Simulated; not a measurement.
# Hf(0001) / 3 layers Sc(0001) / Hf(0001): conductance against the length of the lead

A convergence study of Hf(0001) / 3 layers Sc(0001) / Hf(0001) over the length of the lead.

Calculated with an electronic-structure code; plane-wave DFT, PBE, PAW files; ballistic transport by layer matching (Landauer), zero bias.

## (1) The structure

The cell holds 12 atoms: 9 Hf and 3 Sc. Its edges and angles: a = 3.197 Å, b = 3.197 Å, c = 31.226 Å, α = 90.0°, β = 90.0°, γ = 120.0°. It derives from Hf and Sc. Regions: lead, 9 atoms (9 Hf); films, 3 atoms (3 Sc). The structure is stacked along c, and the current runs across the ab planes.

## (2) Rung 3

This rung of a ladder sets the length of the lead to 9 layers. Energies from -0.27 to 0.27 eV in steps of 0.036 eV cover the slope of the Fermi function at 300 K, so the program can form a conductance.

input.yaml

```yaml
crystal:
  lattice:
    - [3.1967, 0.0, 0.0]
    - [-1.59835, 2.7684234083, 0.0]
    - [0.0, 0.0, 31.2260226742]
  atoms:
    - { symbol: Hf, position: [0.3333333333, 0.6666666667, 0.0404934696] }
    - { symbol: Hf, position: [0.6666666667, 0.3333333333, 0.1214804088] }
    - { symbol: Hf, position: [0.3333333333, 0.6666666667, 0.202467348] }
    - { symbol: Hf, position: [0.6666666667, 0.3333333333, 0.2834542872] }
    - { symbol: Sc, position: [0.3333333333, 0.6666666667, 0.3691340147] }
    - { symbol: Sc, position: [0.6666666667, 0.3333333333, 0.4595065304] }
    - { symbol: Sc, position: [0.3333333333, 0.6666666667, 0.5498790461] }
    - { symbol: Hf, position: [0.6666666667, 0.3333333333, 0.6355587736] }
    - { symbol: Hf, position: [0.3333333333, 0.6666666667, 0.7165457128] }
    - { symbol: Hf, position: [0.6666666667, 0.3333333333, 0.797532652] }
    - { symbol: Hf, position: [0.3333333333, 0.6666666667, 0.8785195912] }
    - { symbol: Hf, position: [0.6666666667, 0.3333333333, 0.9595065304] }
kpoints:
  mp_grid: { grid: [11, 11, 1] }
hamiltonian:
  xc: pbe
scf:
  occupations: { method: fermi_dirac, width: 0.1 }
output:
  transmission:
    leads: [[0, 2]]
    kmesh: [18, 18]
    e_range: [-0.27, 0.27]
    de: 0.036
```

On the command line:

```console
$ dft run input.yaml --threads 4 --pin off --max-ram 8192MiB --backend cpu --events-out ev --progress --plain --runs-dir out
```

Numbers of over 12 decimals in the logs are rounded to 6 here.

Output:

```text
Engine: dft, x86_64-unknown-linux-gnu
Pseudopotentials: kind: paw
Pseudopotential: Hf, paw, valence charge 26, recommended cutoff 420 eV (normal), Hf.paw
Pseudopotential: Sc, paw, valence charge 11, recommended cutoff 420 eV (normal), Sc.paw
Functional definition: PBE
  parameter kappa = 0.804
  parameter beta = 0.066725
  exchange = pbe_x(kappa = kappa, mu = beta*pi^2/3)
  correlation = pbe_c(beta = beta)
Crystal: 12 atoms, lattice volume = 276.345 Å³
Basis set: ecut = 420 eV, 5469 PW (Γ)
Bands: 161, of which v1, the nominal top of the filled ones, is band 134 counted from 1 (133 counted from 0)
Symmetry: 12 space group operations
Space group: P-6m2 (ITA 187), of the structure as read, at distance tolerance 6.5e-5 Å
k-points: 16 of 121 (time reversal used)
Non-local potential: Hf, projectors of the file, l = 0: 3, l = 1: 2, l = 2: 2, l = 3: 3
Non-local potential: Sc, projectors of the file, l = 0: 3, l = 1: 2, l = 2: 3, l = 3: 1
PAW form: soft (Blöchl's): semilocal exchange-correlation on the pseudo side does not see the compensation charge
PAW one-centre angular grid: Hf, 590 points (default); XC on 64 Gauss nodes
PAW one-centre angular grid: Sc, 590 points (default); XC on 64 Gauss nodes
Initial density: superposition of atomic densities (neutral atoms: chi_scale 0, normalization atom), corrected by the library's trained network
Initial wavefunctions: pseudopotential atomic-orbital guess
Functional: x = pbe(κ = 0.804, μ = 0.219515), c = pbe(β = 0.066725)
SCF iter   1: F=—  HF=-147901.127183 eV  |F-HF|=—  |Δ(HF+E_count)|=         —  Δρ=2.95e-2  dr2=3.03e2  ethr=1.77e-3  ⟨swp⟩=4.0  Hψ=7288  notcnv=0  defer=2
preconditioner: auto → Kerker (q_TF=auto, 2.713 Å⁻¹)  [metal: Δε(μ)=0.012 eV  Ē_g=17.259 eV  σ=0.100 eV  W_gap=0.03  n_scr=116 (ndim 8)  ℏωp=34.8 eV  f_vac=0.000  D(μ)=15.31/eV (n_scr^D=156)]
SCF iter   2: F=—  HF=-147900.040724 eV  |F-HF|=—  |Δ(HF+E_count)|=    1.09e0  Δρ=1.23e-2  dr2=6.02e1  ethr=1.77e-3  ⟨swp⟩=2.0  Hψ=3244  notcnv=0  defer=17
SCF iter   3: F=—  HF=-147899.818557 eV  |F-HF|=—  |Δ(HF+E_count)|=   2.22e-1  Δρ=5.32e-3  dr2=4.44e-1  ethr=1.77e-3  ⟨swp⟩=2.4  Hψ=3982  notcnv=0  defer=16
SCF iter   4: F=—  HF=-147899.796027 eV  |F-HF|=—  |Δ(HF+E_count)|=   2.25e-2  Δρ=2.67e-3  dr2=7.63e-2  ethr=1.66e-4  ⟨swp⟩=2.1  Hψ=4478  notcnv=0  defer=15
SCF iter   5: F=—  HF=-147899.791558 eV  |F-HF|=—  |Δ(HF+E_count)|=   4.47e-3  Δρ=9.32e-4  dr2=6.67e-2  ethr=2.86e-5  ⟨swp⟩=2.1  Hψ=3980  notcnv=0  defer=15
SCF iter   6: F=—  HF=-147899.789325 eV  |F-HF|=—  |Δ(HF+E_count)|=   2.23e-3  Δρ=4.70e-4  dr2=2.02e-3  ethr=2.50e-5  ⟨swp⟩=1.0  Hψ=2557  notcnv=0  defer=15
SCF iter   7: F=—  HF=-147899.789199 eV  |F-HF|=—  |Δ(HF+E_count)|=   1.27e-4  Δρ=1.51e-4  dr2=1.46e-3  ethr=7.58e-7  ⟨swp⟩=2.2  Hψ=3996  notcnv=0  defer=15
SCF iter   8: F=—  HF=-147899.789149 eV  |F-HF|=—  |Δ(HF+E_count)|=   4.99e-5  Δρ=7.22e-5  dr2=2.42e-4  ethr=5.47e-7  ⟨swp⟩=1.3  Hψ=2648  notcnv=0  defer=15
SCF iter   9: F=—  HF=-147899.789106 eV  |F-HF|=—  |Δ(HF+E_count)|=   4.27e-5  Δρ=3.04e-5  dr2=3.60e-6  ethr=9.05e-8  ⟨swp⟩=2.0  Hψ=3469  notcnv=0  defer=15
SCF iter  10: F=—  HF=-147899.789087 eV  |F-HF|=—  |Δ(HF+E_count)|=   1.87e-5  Δρ=5.84e-6  dr2=1.83e-7  ethr=1.35e-9  ⟨swp⟩=2.1  Hψ=4041  notcnv=0  defer=15
SCF iter  11: F=-147899.789087 eV  HF=-147899.789087 eV  |F-HF|=1.92e-8  |Δ(HF+E_count)|=   2.04e-8  Δρ=2.34e-6  dr2=2.19e-8  ethr=3.75e-11  ⟨swp⟩=7.9  Hψ=7805  notcnv=0
SCF 1 converged in 11 iterations: F = -147899.789087 eV  dr2 = 2.19e-8
  greatest PAW one-centre occupation: 0.998 electrons in one spin orbital (limit 2), on the Hf atom at site 3 (counted from 0), in its partial waves of l = 0
transmission: 157 of 1554 steps passed
transmission: 317 of 1554 steps passed
[...]
transmission: 1554 of 1554 steps passed
SCF converged after 11 iterations
Free energy (F): -147899.789087 eV
Harris-Foulkes:  -147899.789087 eV  (|F-HF|=1.92e-8)
Internal energy: -147899.345485 eV  (E = F + TS)
E sigma→0 (E₀):  -147899.567286 eV
Entropy (-TS):   -0.443603 eV (-36.967 meV/atom)
Fermi energy:    16.936806 eV
--- Per-component energies (eV) ---
  E_band       = -611.819210
  E_kinetic    = 4597.688537
  E_local      = -132679.274586  (includes V_loc(G=0)·N_el)
  E_nonlocal   = -10949.630619
  E_hartree    = 64375.780074
  E_xc         = -3012.961519
  E_vxc        = -2781.748530  (∫ρ·V_xc dr)
  E_paw        = -65216.454201  (= ΣΔE_a)
  E_vpaw       = 12449.553458  (= ΣTr[D̂ρ^β])
  E_aug_tail   = 0.000017  (compensation charges beyond the density's cutoff)
  E_ewald      = -5014.493188
  E_smearing   = -0.443603  (= −TS)
  E_closure    = -0.000000  (closes the sum)
  Σ components = -147899.789087   (vs F -147899.789087, Δ=0.00e0)
--- Band table (eV; the first three rows and the last of 16) ---
  k-point 0: bands = [... 130 lower, 17.7254, 17.7293, 17.9492, 17.9492, 17.9508, 17.9508, 18.0688, 18.0688, ... 23 higher]
  k-point 1: bands = [... 130 lower, 17.5817, 17.6133, 17.6793, 17.7070, 17.7077, 17.8152, 17.9713, 18.1307, ... 23 higher]
  k-point 2: bands = [... 130 lower, 16.8633, 16.9534, 17.1155, 17.3614, 17.5728, 17.6111, 17.6555, 17.8928, ... 23 higher]
  k-point 15: bands = [... 130 lower, 16.3074, 16.3338, 16.4453, 16.6468, 16.7545, 16.8146, 16.8182, 17.0211, ... 23 higher]
--- Transmission ---
  basis      : 85 plane waves across, 42 finite elements along
  points     : 37, standing for a mesh of 18 x 18
  filling    : by the input's occupations and mesh, since the crystals that have channels conduct as metals do. If one of these is a semiconductor, that mesh has misplaced its level
  energies   : 16 from -0.270000 to 0.270000 eV about the Fermi level, 0.036000 eV apart; the leads are filled to 0.000000 eV, and channels, transmission and decay are at 0.018000 eV
  crystal 0  : Hf2, at the sites [0, 2], period 5.0578 Å, over 22.76 Å; its Hamiltonian steps by up to 34.4 meV: too much for a lead, lay more layers or, if its atoms are ordered, name the step of that order
    offset         : up to 0.0000 Å between an atom of the period and one for which it stands
    filled         : 30.6 meV under the level at which it is neutral
    channels       : 6.481481e-1 a spin
    conductance    : 5.6845e14 S/m² at 300 K; may be off by some 0.0 % by where its bands' edges are placed, 12.4 % from the k-mesh, 3.0 % from the distance to neutral
    slowest decay  : 0.0288 /Å at (0.2222, 0.2222)
  junction   : crystal 0 to crystal 0, -0.70 to 25.47 Å
    transmission   : 2.981014e-1 a spin
    conductance    : 2.6184e14 S/m² at 300 K (3.0031e14 on every other point, 2.6269e14 on every other energy)
    error estimate : 0.3 % from the energy spacing and 0.1 % from band edges of the leads and from resonances (wavevectors taken as independent; lower de), 19.8 % from the k-mesh, 22.9 % from the steps of its leads' Hamiltonians or their offsets (lay more layers), 1.9 % from the distance to neutral
    resistance     : 2.0606e-3 Ω µm² beyond half of each lead's own
```

Run time: 42 s. Hardware: 4 threads of Intel Xeon Platinum 8488C (Sapphire Rapids), shared host; peak memory 1.5 GiB.

Reading the cycles: dr2 is the Hartree energy of the density residual (eV), the measure of convergence; HF is the Harris–Foulkes estimate of the energy, which meets the free energy F at convergence.

This step gave:

| Quantity | Value |
| --- | --- |
| free energy | -147899.7891 eV |
| energy at zero smearing | -147899.5673 eV |
| Fermi energy | 16.94 eV |
| cell area | 8.850 Å² |
| step of the lead's potential | 34.4 meV |
| ballistic conductance of the lead | 5.68e14 S/m² |
| estimated errors of the lead's conductance | 0, 12.4, 3 % (band edges, k-mesh, distance from neutral) |
| lead conductance per cell | 0.6493 G₀ |
| conductance of the junction | 2.62e14 S/m² |
| junction conductance per cell | 0.2991 G₀ |
| estimated errors of the junction's conductance | 0.3, 0.1, 19.8, 22.9, 1.9 % (energy step, band edges, k-mesh, leads' steps, distance from neutral) |
| area resistance that the stack adds (contact term taken off, spin by spin) | 2.061 fΩ m² |

Per spin. The transmission, zone mean by energy, zero at the Fermi level:

| energy (eV) | transmission, zone mean |
| --- | --- |
| -0.270 | 0.190 |
| -0.234 | 0.212 |
| -0.198 | 0.265 |
| -0.162 | 0.296 |
| -0.126 | 0.307 |
| -0.090 | 0.306 |
| -0.054 | 0.292 |
| -0.018 | 0.289 |
| 0.018 | 0.298 |
| 0.054 | 0.311 |
| 0.090 | 0.323 |
| 0.126 | 0.333 |
| 0.162 | 0.340 |
| 0.198 | 0.321 |
| 0.234 | 0.341 |
| 0.270 | 0.339 |

Per spin. The open channels, zone mean, lead by energy, zero at the Fermi level:

| energy (eV) | open channels, zone mean, lead |
| --- | --- |
| -0.270 | 0.444 |
| -0.234 | 0.537 |
| -0.198 | 0.611 |
| -0.162 | 0.660 |
| -0.126 | 0.698 |
| -0.090 | 0.660 |
| -0.054 | 0.586 |
| -0.018 | 0.667 |
| 0.018 | 0.648 |
| 0.054 | 0.685 |
| 0.090 | 0.685 |
| 0.126 | 0.759 |
| 0.162 | 0.870 |
| 0.198 | 0.815 |
| 0.234 | 0.926 |
| 0.270 | 1 |

Transmission over k1 and k2. At -0.0180 eV from the Fermi level (the log's summary may quote the solved energy on the other side of it).

Values, 12 rows by 16 columns, each cell a mean:
```
0.00 0.00 0.00 0.00 0.00 0.00 0.00 0.00 0.00 0.00 0.23 1.14 1.44 1.29 1.06 0.32
0.03 0.00 0.00 0.00 0.00 0.00 0.00 0.00 0.00 0.00 0.09 0.89 1.01 0.29 0.70 1.33
0.53 0.00 0.00 0.00 0.00 0.00 0.05 0.01 0.00 0.00 0.00 0.18 0.90 1.02 0.85 1.58
0.20 0.00 0.00 0.00 0.00 0.43 0.71 0.67 0.57 0.00 0.00 0.00 0.11 0.47 0.91 1.04
0.00 0.00 0.00 0.00 0.07 0.71 0.86 0.71 0.75 0.82 0.30 0.00 0.00 0.00 0.00 0.00
0.00 0.00 0.00 0.00 0.00 0.65 0.85 0.54 0.25 0.67 0.81 0.36 0.00 0.00 0.00 0.00
0.00 0.00 0.00 0.00 0.00 0.00 0.57 0.85 0.61 0.65 0.87 0.58 0.03 0.00 0.00 0.00
0.08 0.47 0.32 0.02 0.00 0.00 0.05 0.30 0.92 0.93 0.95 0.57 0.03 0.00 0.00 0.00
0.72 1.59 1.24 1.15 0.53 0.07 0.00 0.00 0.00 0.03 0.08 0.00 0.00 0.00 0.00 0.00
0.39 1.43 0.38 0.50 1.13 0.47 0.01 0.00 0.00 0.00 0.00 0.00 0.00 0.00 0.00 0.00
0.05 0.65 1.15 0.88 1.29 1.01 0.16 0.00 0.00 0.00 0.00 0.00 0.00 0.00 0.00 0.00
0.00 0.05 0.36 0.76 0.96 0.50 0.06 0.00 0.00 0.00 0.01 0.19 0.39 0.15 0.01 0.00
```
Columns: k1 (b1) from -0.5 to 0.444; rows upwards: k2 (b2) from -0.5 to 0.444.

The lead's potential steps by 34 meV from period to period, which the log calls too much for a lead. The program estimates the junction's conductance to 20 % from the k-mesh, 1.9 % from the leads' distance from neutral and 23 % from their steps; more lead layers would test the latter.

By hand: 1/G − 1/G_lead = 1/0.2618 − 1/0.5685 = 2.06 fΩ m² with G in 10¹⁵ S/m².

## (3) Rung 4

This rung of a ladder sets the length of the lead to 13 layers.

System of this step: Hf(0001) / 3 layers Sc(0001) / Hf(0001). The cell holds 16 atoms: 13 Hf and 3 Sc. Its edges and angles: a = 3.197 Å, b = 3.197 Å, c = 41.342 Å, α = 90.0°, β = 90.0°, γ = 120.0°. It derives from Hf and Sc. Regions: lead, 13 atoms (13 Hf); films, 3 atoms (3 Sc). The structure is stacked along c, and the current runs across the ab planes.

input.yaml

```yaml
crystal:
  lattice:
    - [3.1967, 0.0, 0.0]
    - [-1.59835, 2.7684234083, 0.0]
    - [0.0, 0.0, 41.3416226742]
  atoms:
    - { symbol: Hf, position: [0.3333333333, 0.6666666667, 0.0305853984] }
    - { symbol: Hf, position: [0.6666666667, 0.3333333333, 0.0917561952] }
    - { symbol: Hf, position: [0.3333333333, 0.6666666667, 0.152926992] }
    - { symbol: Hf, position: [0.6666666667, 0.3333333333, 0.2140977888] }
    - { symbol: Hf, position: [0.3333333333, 0.6666666667, 0.2752685856] }
    - { symbol: Hf, position: [0.6666666667, 0.3333333333, 0.3364393824] }
    - { symbol: Sc, position: [0.3333333333, 0.6666666667, 0.4011547211] }
    - { symbol: Sc, position: [0.6666666667, 0.3333333333, 0.4694146016] }
    - { symbol: Sc, position: [0.3333333333, 0.6666666667, 0.5376744821] }
    - { symbol: Hf, position: [0.6666666667, 0.3333333333, 0.6023898208] }
    - { symbol: Hf, position: [0.3333333333, 0.6666666667, 0.6635606176] }
    - { symbol: Hf, position: [0.6666666667, 0.3333333333, 0.7247314144] }
    - { symbol: Hf, position: [0.3333333333, 0.6666666667, 0.7859022112] }
    - { symbol: Hf, position: [0.6666666667, 0.3333333333, 0.847073008] }
    - { symbol: Hf, position: [0.3333333333, 0.6666666667, 0.9082438048] }
    - { symbol: Hf, position: [0.6666666667, 0.3333333333, 0.9694146016] }
kpoints:
  mp_grid: { grid: [11, 11, 1] }
hamiltonian:
  xc: pbe
scf:
  occupations: { method: fermi_dirac, width: 0.1 }
output:
  transmission:
    leads: [[0, 2]]
    kmesh: [18, 18]
    e_range: [-0.27, 0.27]
    de: 0.036
```

Output:

```text
[...]
Crystal: 16 atoms, lattice volume = 365.866 Å³
Basis set: ecut = 420 eV, 7255 PW (Γ)
Bands: 223, of which v1, the nominal top of the filled ones, is band 186 counted from 1 (185 counted from 0)
Symmetry: 12 space group operations
[...]
k-points: 16 of 121 (time reversal used)
[...]
--- Transmission ---
  basis      : 85 plane waves across, 54 finite elements along
  points     : 37, standing for a mesh of 18 x 18
[...]
filled         : 25.0 meV under the level at which it is neutral
    channels       : 6.481481e-1 a spin
[...]
slowest decay  : 0.0158 /Å at (0.2222, 0.2222)
  junction   : crystal 0 to crystal 0, -0.70 to 35.59 Å
    transmission   : 2.980064e-1 a spin
[...]
resistance     : 2.0823e-3 Ω µm² beyond half of each lead's own
[key lines of the parts left out:]
SCF converged after 12 iterations
Free energy (F): -210785.289682 eV
Fermi energy:    17.657197 eV
```

Elapsed: 68 s, on 4 threads; peak memory 2.3 GiB.

This step gave:

* free energy: -210785.2897 eV
* energy at zero smearing: -210785.0123 eV
* Fermi energy: 17.66 eV
* step of the lead's potential: 4.2 meV
* ballistic conductance of the lead: 5.71e14 S/m²
* estimated errors of the lead's conductance: 0, 12.4, 2.5 % (band edges, k-mesh, distance from neutral)
* lead conductance per cell: 0.6524 G₀
* conductance of the junction: 2.61e14 S/m²
* junction conductance per cell: 0.2980 G₀
* estimated errors of the junction's conductance: 0.4, 0.6, 19.8, 2.7, 1.6 % (energy step, band edges, k-mesh, leads' steps, distance from neutral)
* area resistance that the stack adds (contact term taken off, spin by spin): 2.082 fΩ m²

(Continued in part 2 of 2.)

[Logs are printed without paths, hosts, clocks, repeated set-up lines and the standing remarks that a program may print on its own settings, such as how far it seeks lower states.]

[Hosts, paths, dates, database ids (printed as entryN), source tags and the programs' standing remarks are cut or masked in the printed files.]
